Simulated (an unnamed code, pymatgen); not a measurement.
## Powder pattern of SrCu2Pb2

```cif
data_sample
_cell_length_a 4.57771
_cell_length_b 4.57771
_cell_length_c 11.28947
_cell_angle_alpha 90.0000
_cell_angle_beta 90.0000
_cell_angle_gamma 90.0000
_space_group_name_H-M_alt 'I4/mmm'
_space_group_IT_number 139
loop_
_space_group_symop_operation_xyz
  'x,y,z'
  '-x,-y,-z'
  '-y,x,z'
  'y,-x,-z'
  '-x,-y,z'
  'x,y,-z'
  'y,-x,z'
  '-y,x,-z'
  'x,-y,-z'
  '-x,y,z'
  '-y,-x,-z'
  'y,x,z'
  '-x,y,-z'
  'x,-y,z'
  'y,x,-z'
  '-y,-x,z'
  'x+1/2,y+1/2,z+1/2'
  '-x+1/2,-y+1/2,-z+1/2'
  '-y+1/2,x+1/2,z+1/2'
  'y+1/2,-x+1/2,-z+1/2'
  '-x+1/2,-y+1/2,z+1/2'
  'x+1/2,y+1/2,-z+1/2'
  'y+1/2,-x+1/2,z+1/2'
  '-y+1/2,x+1/2,-z+1/2'
  'x+1/2,-y+1/2,-z+1/2'
  '-x+1/2,y+1/2,z+1/2'
  '-y+1/2,-x+1/2,-z+1/2'
  'y+1/2,x+1/2,z+1/2'
  '-x+1/2,y+1/2,-z+1/2'
  'x+1/2,-y+1/2,z+1/2'
  'y+1/2,x+1/2,-z+1/2'
  '-y+1/2,-x+1/2,z+1/2'
loop_
_atom_site_label
_atom_site_type_symbol
_atom_site_fract_x
_atom_site_fract_y
_atom_site_fract_z
_atom_site_occupancy
  Pb1 Pb 0.500000 0.500000 0.13396 1
  Sr1 Sr 0.000000 0.000000 0.000000 1
  Cu1 Cu 0.500000 0.000000 0.250000 1
```

A made-up structure: cell and coordinates come from a PBEsol relaxation of a made-up starting structure.

Give the powder pattern for Cu Kα1 X-rays, λ = 1.54056 Å, 2θ from 0° to 85° (lines of intensity 0.1 or more; isotropic B of 1.01 Å² (Pb), 1.04 Å² (Sr) and 1.37 Å² (Cu)).

```tsv
2θ (°)	d (Å)	I	hkl
15.686	5.6447	6.7	002
20.923	4.2422	48.6	101
27.533	3.2369	48.0	110
30.731	2.9070	100.0	103
31.676	2.8224	3.8	004
31.843	2.8080	16.6	112
39.332	2.2889	56.4	200
42.458	2.1273	44.8	114
42.587	2.1211	1.9	202
44.716	2.0250	15.6	105
44.964	2.0144	13.1	211
48.332	1.8816	0.3	006
50.723	1.7983	45.8	213
51.353	1.7777	4.2	204
56.526	1.6267	11.0	116
56.840	1.6185	17.3	220
59.354	1.5558	0.6	222
60.847	1.5211	6.1	107
61.047	1.5166	11.3	215
61.247	1.5122	2.5	301
64.004	1.4535	0.6	206
64.296	1.4476	8.2	310
66.012	1.4141	9.6	303
66.164	1.4112	4.5	008
66.546	1.4040	2.0	224
66.642	1.4022	2.7	312
73.090	1.2936	4.4	118
73.456	1.2881	14.4	314
74.892	1.2669	6.3	217
75.073	1.2643	2.9	305
75.254	1.2617	2.5	321
77.773	1.2270	0.3	226
79.628	1.2030	10.5	323
79.770	1.2012	9.6	208
84.345	1.1473	5.6	316
84.609	1.1444	4.7	400
```

The strongest lines are 103 at 30.73°, 200 at 39.33° and 101 at 20.92°. These are simulated lines (pymatgen; kinematic powder X-ray diffraction, neutral independent atoms without anomalous dispersion, Lorentz-polarisation factor of an unpolarised beam without monochromator).

Intensity goes as |F|² × multiplicity × Lorentz-polarisation factor, with F = Σ f exp(−B s²) × Σ exp 2πi(hx + ky + lz) over the elements, s = sin θ/λ (f in electrons):

| hkl | s (Å⁻¹) | Pb: f·T × phase sum | Sr: f·T × phase sum | Cu: f·T × phase sum | abs F | m | LP | I |
| --- | --- | --- | --- | --- | --- | --- | --- | --- |
| 103 | 0.172 | 69.74 × (3.26) | 30.27 × (2.00) | 23.61 × (0.00) | 288.2 | 8 | 25.7 | 100.0 |
| 105 | 0.247 | 61.84 × (1.93) | 26.19 × (2.00) | 20.04 × (0.00) | 171.8 | 8 | 11.2 | 15.6 |
| 202 | 0.236 | 63.02 × (-0.45) | 26.78 × (2.00) | 20.58 × (-4.00) | 57.1 | 8 | 12.6 | 1.9 |

For 103, |F| is 66 % of what all atoms in phase would give; for 202 it is 15 %.

What the underlying runs cost (SrCu2Pb2), all on 4 threads of Arm Neoverse V2, shared host:

| program | run | level | atoms | k-mesh | cutoff | wall time |
| --- | --- | --- | --- | --- | --- | --- |
| pymatgen | X-ray powder pattern | – | – | – | – | 1.1 s |
| unnamed code | cell relaxation | PBEsol, spin-polarised | 5 | 8×8×8 | 420 eV | 51 s |

[Logs are printed without paths, hosts, clocks, repeated set-up lines and the standing remarks that a program may print on its own settings, such as how far it seeks lower states.]

[A formula made up here can match a known compound.]
